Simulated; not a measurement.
# The stack of 1T-ZnBr2 under 2H-MoSSe, upper layer turned by 180° between two gates

How does the stack of 1T-ZnBr2 under 2H-MoSSe, upper layer turned by 180° take up charge from its gate?

Method: plane-wave DFT, PBE-D3(BJ), built-in PAW.

## Step 1: The starting structure

The cell holds 6 atoms: 2 Br, 1 Zn, 1 Se, 1 Mo and 1 S. Cell: a = 3.282 Å, b = 3.282 Å, c = 49.770 Å, α = 90.0°, β = 90.0°, γ = 120.0°. Regions: layer 1: 1T-ZnBr2, 3 atoms (2 Br and 1 Zn); layer 2: 2H-MoSSe, 3 atoms (1 Se, 1 Mo and 1 S). Vacuum lies along c.

## Step 2: Relaxation

The starting cell is a guess, so the in-plane lattice and the atoms are relaxed first, with the slab cut off from its images along the normal.

The input, input.yaml:

```yaml
crystal:
  lattice:
    - [3.282297, 0.0, 0.0]
    - [-1.6411485, 2.8425525848, 0.0]
    - [0.0, 0.0, 49.769704148]
  atoms:
    - { symbol: Br, position: [0.6666666667, 0.3333333333, 0.4058694008] }
    - { symbol: Zn, position: [0.0, 0.0, 0.4342665233] }
    - { symbol: Br, position: [0.3333333333, 0.6666666667, 0.4626636458] }
    - { symbol: Se, position: [0.0, 0.0, 0.5259551613] }
    - { symbol: Mo, position: [0.3333333333, 0.6666666667, 0.5622910306] }
    - { symbol: S, position: [0.0, 0.0, 0.5941305992] }
  periodic: [true, true, false]
kpoints:
  mp_grid: { grid: [12, 12, 1] }
hamiltonian:
  xc: pbe
  dispersion: d3bj
scf:
  occupations: { method: fermi_dirac, width: 0.05 }
  convergence: { dr2_threshold: 1.0e-09 }
relax:
  f_tol: 0.004
  max_steps: 90
  cell: {}
output:
  write_potential: true
  write_density: true
  volumetric_format: npy
```

Command:

```
> dft run input.yaml --threads 4 --pin off --max-ram 12288MiB --backend cpu --events-out ev --progress --plain --runs-dir out
```

Numbers of over 12 decimals in the logs are rounded to 6 here.

Log:

```text
Warning: relax.cell: scf.convergence.dr2_threshold = 1e-9 eV is looser than the 1.59920918577e-10 eV advised for a relaxation that steers and ends on the stress (1e-10 eV for each atom of the cell: 6, times the square of relax.cell.stress_2d_tol = 0.05 N/m over 19.4 Å (the atoms' height at the walk's start and 5 Å past either face), 2.581e-2 GPa, over a crystal's default 0.05). What an SCF threshold leaves in a stress goes as its square root, and in the free energy as the threshold itself, and one threshold admits the most on a small cell: [figures from the program's tests cut] Set scf.convergence.dr2_threshold to 1.59920918577e-10 eV or tighter. [rest of the remark cut]
Engine: dft, aarch64-unknown-linux-gnu
Pseudopotentials: kind: paw
Pseudopotential: Br, paw, valence charge 7, recommended cutoff 420 eV (normal), Br.paw
Pseudopotential: Zn, paw, valence charge 12, recommended cutoff 420 eV (normal), Zn.paw
Pseudopotential: Se, paw, valence charge 16, recommended cutoff 420 eV (normal), Se.paw
Pseudopotential: Mo, paw, valence charge 14, recommended cutoff 420 eV (normal), Mo.paw
Pseudopotential: S, paw, valence charge 6, recommended cutoff 420 eV (normal), S.paw
Functional definition: PBE
  parameter kappa = 0.804
  parameter beta = 0.066725
  exchange = pbe_x(kappa = kappa, mu = beta*pi^2/3)
  correlation = pbe_c(beta = beta)
Crystal: 6 atoms, lattice volume = 464.356 Å³
Basis set: ecut = 420 eV, 9263 PW (Γ), exchange–correlation on 48×48×720 points (8 copies of the dense FFT grid, shifted against one another)
Bands: 38, of which v1, the nominal top of the filled ones, is band 31 counted from 1 (30 counted from 0)
Symmetry: 6 space group operations
Space group: P3m1 (ITA 156), of the structure as read, at distance tolerance 7.7e-5 Å
k-points: 19 of 144 (time reversal used)
Non-local potential: Br, projectors of the file, l = 0: 2, l = 1: 2, l = 2: 2
Non-local potential: Zn, projectors of the file, l = 0: 2, l = 1: 2, l = 2: 3, l = 3: 1
Non-local potential: Se, projectors of the file, l = 0: 2, l = 1: 2, l = 2: 3, l = 3: 1
Non-local potential: Mo, projectors of the file, l = 0: 3, l = 1: 2, l = 2: 2, l = 3: 1
Non-local potential: S, projectors of the file, l = 0: 2, l = 1: 2, l = 2: 2
PAW form: soft (Blöchl's): semilocal exchange-correlation on the pseudo side does not see the compensation charge
PAW one-centre angular grid: Br, 110 points (default); XC on 64 Gauss nodes
PAW one-centre angular grid: Zn, 590 points (default); XC on 64 Gauss nodes
PAW one-centre angular grid: Se, 590 points (default); XC on 64 Gauss nodes
PAW one-centre angular grid: Mo, 590 points (default); XC on 64 Gauss nodes
PAW one-centre angular grid: S, 110 points (default); XC on 64 Gauss nodes
Initial density: superposition of atomic densities (neutral atoms: chi_scale 0, normalization atom), corrected by the library's trained network
Initial wavefunctions: pseudopotential atomic-orbital guess
Functional: x = pbe(κ = 0.804, μ = 0.219515), c = pbe(β = 0.066725)
SCF iter   1: F=—  HF=-20217.394898 eV  |F-HF|=—  |Δ(HF+E_count)|=         —  Δρ=2.12e-3  dr2=2.82e-2  ethr=1.77e-3  ⟨swp⟩=21.2  Hψ=6030  notcnv=0
preconditioner: auto → Resta (q_TF=auto, 1.951 Å⁻¹)  ε∞=2.4  [insulator: Δε(μ)=1.494 eV  Ē_g=9.793 eV  σ=0.050 eV  W_gap=1.00  n_scr=30 (ndim 8)  ℏωp=11.4 eV  f_vac=0.738  D(μ)=0.00/eV (n_scr^D=0)  ε∞_Penn≈2.4  vacuum switching on, ρ_ref=7.0e-3 e/Å³]
SCF iter   2: F=—  HF=-20217.402735 eV  |F-HF|=—  |Δ(HF+E_count)|=   7.84e-3  Δρ=1.35e-3  dr2=3.66e-2  ethr=4.55e-5  ⟨swp⟩=3.5  Hψ=2019  notcnv=0  defer=34
SCF iter   3: F=—  HF=-20217.402983 eV  |F-HF|=—  |Δ(HF+E_count)|=   2.48e-4  Δρ=1.03e-3  dr2=2.70e-2  ethr=4.55e-5  ⟨swp⟩=2.7  Hψ=1024  notcnv=0  defer=34
SCF iter   4: F=—  HF=-20217.401978 eV  |F-HF|=—  |Δ(HF+E_count)|=   1.00e-3  Δρ=5.32e-4  dr2=3.16e-3  ethr=4.35e-5  ⟨swp⟩=1.8  Hψ=964  notcnv=0  defer=34
SCF iter   5: F=—  HF=-20217.402153 eV  |F-HF|=—  |Δ(HF+E_count)|=   1.76e-4  Δρ=1.56e-4  dr2=2.41e-4  ethr=5.10e-6  ⟨swp⟩=3.1  Hψ=1165  notcnv=0  defer=34
SCF iter   6: F=—  HF=-20217.402211 eV  |F-HF|=—  |Δ(HF+E_count)|=   5.80e-5  Δρ=9.41e-5  dr2=7.87e-5  ethr=3.88e-7  ⟨swp⟩=3.1  Hψ=1419  notcnv=0  defer=34
SCF iter   7: F=—  HF=-20217.402225 eV  |F-HF|=—  |Δ(HF+E_count)|=   1.34e-5  Δρ=4.62e-5  dr2=6.25e-6  ethr=1.27e-7  ⟨swp⟩=2.5  Hψ=977  notcnv=0  defer=34
SCF iter   8: F=—  HF=-20217.402230 eV  |F-HF|=—  |Δ(HF+E_count)|=   4.91e-6  Δρ=1.57e-5  dr2=8.43e-7  ethr=1.01e-8  ⟨swp⟩=3.1  Hψ=1533  notcnv=0  defer=34
SCF iter   9: F=—  HF=-20217.402129 eV  |F-HF|=—  |Δ(HF+E_count)|=   1.01e-4  Δρ=4.05e-6  dr2=3.25e-7  ethr=1.36e-9  ⟨swp⟩=3.3  Hψ=1531  notcnv=0  defer=34
SCF iter  10: F=—  HF=-20217.402129 eV  |F-HF|=—  |Δ(HF+E_count)|=   3.22e-8  Δρ=1.90e-6  dr2=3.00e-8  ethr=5.24e-10  ⟨swp⟩=2.6  Hψ=1163  notcnv=0  defer=34
SCF iter  11: F=—  HF=-20217.402129 eV  |F-HF|=—  |Δ(HF+E_count)|=   1.60e-9  Δρ=6.84e-7  dr2=1.03e-8  ethr=4.84e-11  ⟨swp⟩=3.1  Hψ=1390  notcnv=0  defer=34
SCF iter  12: F=—  HF=-20217.402129 eV  |F-HF|=—  |Δ(HF+E_count)|=  1.46e-11  Δρ=3.20e-7  dr2=1.12e-9  ethr=1.65e-11  ⟨swp⟩=2.8  Hψ=1105  notcnv=0  defer=34
SCF iter  13: F=-20217.402129 eV  HF=-20217.402129 eV  |F-HF|=6.44e-10  |Δ(HF+E_count)|=   2.84e-9  Δρ=1.61e-7  dr2=7.01e-10  ethr=1.61e-12  ⟨swp⟩=11.7  Hψ=5852  notcnv=0
SCF 1 converged in 13 iterations: F = -20217.402129 eV  dr2 = 7.01e-10
  greatest PAW one-centre occupation: 1.000 electrons in one spin orbital (limit 2), on the Se atom at site 3 (counted from 0), in its partial waves of l = 2
relax step   1: F+E_penalty+E_count = -20217.40212885 eV  Δ(F+E_penalty+E_count) = +0.000e0 eV  max|allowed force component| = 2.993e0 eV/Å  Δτ_max = 0.0000 Å  P = +14.855 N/m  Ω = 464.356 Å³  fix = [c, alpha, beta]  reactions: c +0.000 N/m  (13 SCF iters, accepted)
Crystal: 6 atoms, lattice volume = 481.362 Å³
Basis set: ecut = 420 eV, 9539 PW (Γ), exchange–correlation on 48×48×720 points (8 copies of the dense FFT grid, shifted against one another)
Initial density: handed on by an earlier stage of this run
Initial wavefunctions: those handed on with the density
iter 1 solved again at ethr=2.83e-4 eV; its pass at ethr=3.10e-3 eV (dr2=1.75e-1 eV) is discarded
SCF iter   1: F=—  HF=-20218.311153 eV  |F-HF|=—  |Δ(HF+E_count)|=         —  Δρ=5.31e-3  dr2=1.77e-1  ethr=2.83e-4  ⟨swp⟩=3.1  Hψ=5778  notcnv=0
[...]
relax step   5: F+E_penalty+E_count = -20218.45923034 eV  Δ(F+E_penalty+E_count) = +7.951e-5 eV  max|allowed force component| = 3.813e-2 eV/Å  Δτ_max = 0.0440 Å  P = +0.004 N/m  Ω = 502.211 Å³  energy of the carried Pulay correction = -2.978e-3 eV  fix = [c, alpha, beta]  (11 SCF iters, rejected (line search))
[...]
relax step   6: F+E_penalty+E_count = -20218.45985469 eV  Δ(F+E_penalty+E_count) = -5.448e-4 eV  max|allowed force component| = 4.002e-3 eV/Å  Δτ_max = 0.0149 Å  P = -0.034 N/m  Ω = 502.524 Å³  energy of the carried Pulay correction = -3.002e-3 eV  fix = [c, alpha, beta]  reactions: c -0.000 N/m  (11 SCF iters, accepted)
[...]
relax step   7: F+E_penalty+E_count = -20218.45986973 eV  Δ(F+E_penalty+E_count) = -1.504e-5 eV  max|allowed force component| = 1.292e-3 eV/Å  Δτ_max = 0.0023 Å  P = +0.001 N/m  Ω = 502.415 Å³  energy of the carried Pulay correction = -2.994e-3 eV  fix = [c, alpha, beta]  reactions: c +0.000 N/m  (8 SCF iters, accepted)
Initial wavefunctions: pseudopotential atomic-orbital guess (no wavefunctions were taken with the density)
iter 1 solved again at ethr=4.53e-7 eV; its pass at ethr=3.10e-3 eV (dr2=2.81e-4 eV) is discarded
SCF iter   1: F=—  HF=-20218.451572 eV  |F-HF|=—  |Δ(HF+E_count)|=         —  Δρ=3.40e-4  dr2=1.65e-5  ethr=4.53e-7  ⟨swp⟩=5.7  Hψ=9046  notcnv=0
preconditioner: auto → Resta (q_TF=auto, 1.925 Å⁻¹)  ε∞=2.4  [insulator: Δε(μ)=0.553 eV  Ē_g=9.353 eV  σ=0.050 eV  W_gap=0.99  n_scr=30 (ndim 8)  ℏωp=11.0 eV  f_vac=0.735  D(μ)=0.00/eV (n_scr^D=0)  ε∞_Penn≈2.4  vacuum switching on, ρ_ref=6.3e-3 e/Å³]
SCF iter   2: F=—  HF=-20218.458953 eV  |F-HF|=—  |Δ(HF+E_count)|=   7.38e-3  Δρ=1.77e-4  dr2=1.30e-5  ethr=2.66e-8  ⟨swp⟩=3.2  Hψ=1632  notcnv=0
SCF iter   3: F=—  HF=-20218.461592 eV  |F-HF|=—  |Δ(HF+E_count)|=   2.64e-3  Δρ=7.09e-5  dr2=1.53e-5  ethr=2.10e-8  ⟨swp⟩=2.4  Hψ=1128  notcnv=0
SCF iter   4: F=—  HF=-20218.462234 eV  |F-HF|=—  |Δ(HF+E_count)|=   6.43e-4  Δρ=1.96e-5  dr2=5.93e-6  ethr=2.10e-8  ⟨swp⟩=3.2  Hψ=1171  notcnv=0  defer=1
SCF iter   5: F=—  HF=-20218.462181 eV  |F-HF|=—  |Δ(HF+E_count)|=   5.35e-5  Δρ=5.71e-6  dr2=1.47e-7  ethr=9.56e-9  ⟨swp⟩=2.7  Hψ=1138  notcnv=0  defer=2
SCF iter   6: F=—  HF=-20218.462191 eV  |F-HF|=—  |Δ(HF+E_count)|=   9.89e-6  Δρ=2.75e-6  dr2=3.87e-8  ethr=2.38e-10  ⟨swp⟩=3.1  Hψ=1613  notcnv=0  defer=2
SCF iter   7: F=—  HF=-20218.462192 eV  |F-HF|=—  |Δ(HF+E_count)|=   1.05e-6  Δρ=1.51e-6  dr2=4.61e-9  ethr=6.24e-11  ⟨swp⟩=2.9  Hψ=1182  notcnv=0  defer=2
iter 8 met the thresholds in force, and the SCF goes on: an eigenvalue changes by 25.26 meV, over its tolerance of 1.10 meV (output.eigenvalues, Limitations)
SCF iter   8: F=-20218.462193 eV  HF=-20218.462193 eV  |F-HF|=7.01e-7  |Δ(HF+E_count)|=   1.08e-6  Δρ=6.84e-7  dr2=9.10e-10  ethr=1.61e-12  ⟨swp⟩=17.5  Hψ=7357  notcnv=0
iter 9 met the thresholds in force, and the SCF goes on: an eigenvalue changes by 9.34 meV, over its tolerance of 1.05 meV (output.eigenvalues, Limitations)
SCF iter   9: F=-20218.462193 eV  HF=-20218.462193 eV  |F-HF|=1.36e-7  |Δ(HF+E_count)|=   5.66e-7  Δρ=2.11e-7  dr2=1.28e-10  ethr=1.47e-12  ⟨swp⟩=10.7  Hψ=5302  notcnv=0
Mixer restart at iter 9: flushing history
SCF iter  10: F=-20218.462193 eV  HF=-20218.462193 eV  |F-HF|=6.90e-9  |Δ(HF+E_count)|=   1.35e-7  Δρ=3.71e-7  dr2=6.38e-9  ethr=1.00e-12  ⟨swp⟩=2.8  Hψ=1091  notcnv=0  κ⁻¹=1.0e0(r=1)
SCF iter  11: F=-20218.462193 eV  HF=-20218.462193 eV  |F-HF|=1.31e-10  |Δ(HF+E_count)|=  4.66e-10  Δρ=1.40e-7  dr2=2.03e-10  ethr=1.00e-12  ⟨swp⟩=11.8  Hψ=5439  notcnv=0
SCF 8 converged in 11 iterations: F = -20218.462193 eV  dr2 = 2.03e-10
relax step   8: F+E_penalty+E_count = -20218.46219340 eV  Δ(F+E_penalty+E_count) = -2.324e-3 eV  max|allowed force component| = 1.383e-3 eV/Å  Δτ_max = 0.0000 Å  P = -0.016 N/m  Ω = 502.415 Å³  fix = [c, alpha, beta]  reactions: c -0.000 N/m  stress off target by 1.58e-2 N/m on what of the cell is left free  SCF on the basis re-selected at this cell (its energy is not comparable with the rows above)  (11 SCF iters)
basis re-selected at this cell: Δ(F+E_penalty+E_count) = -2.324e-3 eV, ΔP = -0.017 N/m vs the last step (what re-selecting the basis moved, of the pressure what is left beyond the Pulay correction that the steps carried, after the strain that the cell walked since its last selection, with what the two solves' SCF thresholds leave and, on support functions, any second-order correction that the steps lacked; it is no m [...]
SCF converged after 11 iterations
an eigenvalue changed by more than its tolerance at an iteration that met the thresholds in force, so the SCF went on 2 times, its first undamped step at iteration 9: the last check found none over its tolerance
Free energy (F): -20218.462193 eV
Harris-Foulkes:  -20218.462193 eV  (|F-HF|=1.31e-10)
Internal energy: -20218.462113 eV  (E = F + TS)
E sigma→0 (E₀):  -20218.462153 eV
Entropy (-TS):   -0.000081 eV (-0.013 meV/atom)
Fermi energy:    -5.021473 eV
--- Per-component energies (eV) ---
  E_band       = -1417.012507
  E_kinetic    = 1063.986441
  E_local      = -308545.547957  (includes V_loc(G=0)·N_el)
  E_nonlocal   = 335.299946
  E_hartree    = 153379.235928
  E_xc         = -1049.983637
  E_vxc        = -672.595549  (∫ρ·V_xc dr)
  E_paw        = -12037.987679  (= ΣΔE_a)
  E_vpaw       = -356.622554  (= ΣTr[D̂ρ^β])
  E_aug_tail   = -0.000945  (compensation charges beyond the density's cutoff)
  E_ewald      = 146638.423875
  E_disp       = -1.888085  (pairwise vdW)
  E_smearing   = -0.000081  (= −TS)
  E_closure    = 0.000000  (closes the sum)
  Σ components = -20218.462193   (vs F -20218.462193, Δ=0.00e0)
--- Forces (eV/Å), atoms counted from 1 ---
  atom   1  Br     0.00000000    -0.00000000     0.00035742
  atom   2  Zn    -0.00000000    -0.00000000     0.00130510
  atom   3  Br     0.00000000     0.00000000    -0.00138354
  atom   4  Se     0.00000000     0.00000000    -0.00048492
  atom   5  Mo     0.00000000     0.00000000     0.00028320
  atom   6  S     -0.00000000     0.00000000    -0.00007826
  max |Σ_I F_I| component: 1.01e-6 eV/Å
--- 2D stress c σ (N/m, compression-positive) ---
       -0.015827       0.000000       0.000000
        0.000000      -0.015827      -0.000000
        0.000000      -0.000000      -0.000000
  P = ½ c Tr σ = -0.0158 N/m
--- Band table (eV; the first three rows and the last of 19) ---
  k-point 0: bands = [... 27 lower, -6.7538, -6.4327, -6.4327, -5.2963, -3.2780, -3.2780, -2.9168, -2.9168, ... 3 higher]
  k-point 1: bands = [... 27 lower, -6.8759, -6.5646, -6.4733, -5.3872, -3.4455, -3.1550, -3.1379, -3.0245, ... 3 higher]
  k-point 2: bands = [... 27 lower, -7.1936, -6.5966, -6.5007, -5.7060, -3.6537, -3.3489, -3.3287, -2.7657, ... 3 higher]
  k-point 18: bands = [... 27 lower, -8.0396, -7.9302, -7.4623, -5.8749, -4.7438, -3.0548, -2.7536, -2.6833, ... 3 higher]
  the weakly bound empty levels are not read free of the cell's end (no_gap_told)
--- Relaxed structure (7 steps of the walk, 6 accepted, 1 SCFs on fresh bases) ---
  F+E_penalty+E_count = -20218.46219340 eV   max|allowed force component| = 1.383e-3 eV/Å   (the final SCF, on the basis selected at the relaxed cell)
  cell:  # Å, volume = 502.4152 Å³
    - [3.414157, 0.0, 0]
    - [-1.707079, 2.956747, 0]
    - [0, 0, 49.769704148]
  atoms:
    - { symbol: Br, position: [0.666667, 0.333333, 0.400797] }
    - { symbol: Zn, position: [-1.2335811384544453e-17, -1.850371707924006e-17, 0.433262] }
    - { symbol: Br, position: [0.333333, 0.666667, 0.465670] }
    - { symbol: Se, position: [-1.2335811384544452e-17, -1.850371707924006e-17, 0.529947] }
    - { symbol: Mo, position: [0.333333, 0.666667, 0.562950] }
    - { symbol: S, position: [-1.2335811384544453e-17, -1.850371707924006e-17, 0.592550] }
```

It took 1.8 min on 4 threads of Arm Neoverse V1, shared host; peak memory 1 GiB.

Step by step:

```tsv
step	energy less that of the first step (eV)	largest force component (eV/Å)	volume (Å³)
1	0.0000	2.9929	464.36
2	-0.8716	1.4765	481.36
3	-1.0388	0.3237	495.52
4	-1.0572	0.0697	501.68
5	-1.0571	0.0381	502.21
6	-1.0577	0.0040	502.52
7	-1.0577	0.0013	502.42
8*	-1.0601	0.0014	502.42
```

Relaxation steps marked * repeat the geometry before them on a plane-wave basis chosen anew for their cell, so energy and pressure can jump there. Relaxation step 5 was tried and not accepted.

Forces are held to the 6 operations that the run works with; a distortion that breaks them can't arise in this run.

```tsv
cell as run	before	after	change
a (Å)	3.282	3.414	+4.0 %
b (Å)	3.282	3.414	+4.0 %
```

The atoms that moved most (Å, along periodic axes as changes of fractional coordinates times the final cell, across vacuum about the mean position):

```tsv
atom	dx	dy	dz	length
Br1	0.000	0.000	-0.252	0.252
Se4	0.000	0.000	0.199	0.199
Br3	0.000	0.000	0.150	0.150
S6	0.000	0.000	-0.079	0.079
Zn2	0.000	0.000	-0.050	0.050
Mo5	0.000	0.000	0.033	0.033
```

Final coordinates:

```cif
data_structure
_symmetry_space_group_name_H-M 'P 1'
_symmetry_Int_Tables_number 1
_cell_length_a 3.4142
_cell_length_b 3.4142
_cell_length_c 49.7697
_cell_angle_alpha 90.000
_cell_angle_beta 90.000
_cell_angle_gamma 120.000
_cell_volume 502.42
loop_
_atom_site_label
_atom_site_type_symbol
_atom_site_fract_x
_atom_site_fract_y
_atom_site_fract_z
_atom_site_occupancy
Br1 Br 0.66667 0.33333 0.40080 1
Zn2 Zn 0.00000 0.00000 0.43326 1
Br3 Br 0.33333 0.66667 0.46567 1
Se4 Se 0.00000 0.00000 0.52995 1
Mo5 Mo 0.33333 0.66667 0.56295 1
S6 S 0.00000 0.00000 0.59255 1
```

The lattice constant a goes from 3.282 to 3.414 Å.

[end of part 1 of 4]

[Logs are printed without paths, hosts, clocks, repeated set-up lines and the standing remarks that a program may print on its own settings, such as how far it seeks lower states.]

[Hosts, paths, dates, database ids (printed as entryN), source tags and the programs' standing remarks are cut or masked in the printed files.]

[Maps of the electrostatic potential energy from the program leave out the sawtooth potential of an applied field or a dipole correction, so their vacuum need not be flat; planar profiles and work functions include it.]
